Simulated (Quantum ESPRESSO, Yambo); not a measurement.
A series of runs on CF (chair-type functionalised monolayer).

The cell holds 4 atoms: 2 C and 2 F. Its edges and angles: a = 2.607 Å, b = 2.607 Å, c = 15.000 Å, α = 90.0°, β = 90.0°, γ = 120.0°. Vacuum lies along c.

```xyz
4
Lattice="2.6065 0.0000 0.0000 -1.3033 2.2573 0.0000 0.0000 0.0000 15.0000" Properties=species:S:1:pos:R:3
C     0.0000    1.5049    7.7458
C     1.3033    0.7524    7.2542
F     0.0000    1.5049    9.1177
F     1.3033    0.7524    5.8823
```

The structure was relaxed with PBE. The runs that relaxed it are not among those shown.

Binding of the lowest exciton below the direct gap on several meshes. Program: Yambo 5.3.0.

| run | 100 / in-plane k points | binding (eV) |
| --- | --- | --- |
| 18×18×1 | 0.3086 | 2.099 |
| 15×15×1 | 0.4444 | 2.094 |
| 9×9×1 | 1.235 | 2.132 |

Question: Fit the values against 100 / in-plane k points by a straight line and predict the withheld run, 12×12×1 (100 / in-plane k points = 0.6944). How good is the prediction?

Least squares: the means are x = 0.6626 and y = 2.108 eV; Σ(x − x̄)(y − ȳ) = 0.02022 and Σ(x − x̄)² = 0.5, so the slope is 0.04043.

binding: 2.082 +0.0404 x eV, with an r.m.s. residual of 0.004 eV. It predicts 2.110 eV; the run gave 2.093 eV, a miss of −0.017 eV, 43 % of the range of the series. The form is too simple for this series.

With all rows in place the slope between neighbours lies between -0.03958 and +0.07247, so the series is no line and its intercept is not to be trusted.

Limits: not at the basis limit.

Wall times in the study that this comes from, which may hold more runs than are used here (PBE, CF, 4 atoms, cutoff 74 Ry), on shared hosts:

| program | run | k-mesh | bands | hardware | wall time |
| --- | --- | --- | --- | --- | --- |
| Quantum ESPRESSO's pw.x | SCF | 15×15×1 | – | 8 MPI ranks of Intel Xeon 6975P-C (Granite Rapids) | 11 s |
| Quantum ESPRESSO's pw.x | states at fixed density | 12×12×1 | 21 | 8 MPI ranks of Intel Xeon 6975P-C (Granite Rapids) | 3.4 s |
| Quantum ESPRESSO's pw.x | states at fixed density | 15×15×1 | 21 | 8 MPI ranks of Intel Xeon 6975P-C (Granite Rapids) | 3.8 s |
| Quantum ESPRESSO's pw.x | states at fixed density | 18×18×1 | 21 | 8 MPI ranks of Intel Xeon 6975P-C (Granite Rapids) | 5.7 s |

Each time is that of one step. Some steps read the files of earlier runs, which need not all be listed here.

[Paths, hosts, dates, memory and timing lines, banners, echoed tables and standing remarks are left out of the program output.]

[Logs are printed without paths, hosts, clocks, repeated set-up lines and the standing remarks that a program may print on its own settings, such as how far it seeks lower states.]

[Runs of the session that timed out or met a known fault of the program may be left out.]

[Hosts, paths, dates, database ids (printed as entryN), source tags and the programs' standing remarks are cut or masked in the printed files.]

[This study's Quantum ESPRESSO runs used version 7.5.]
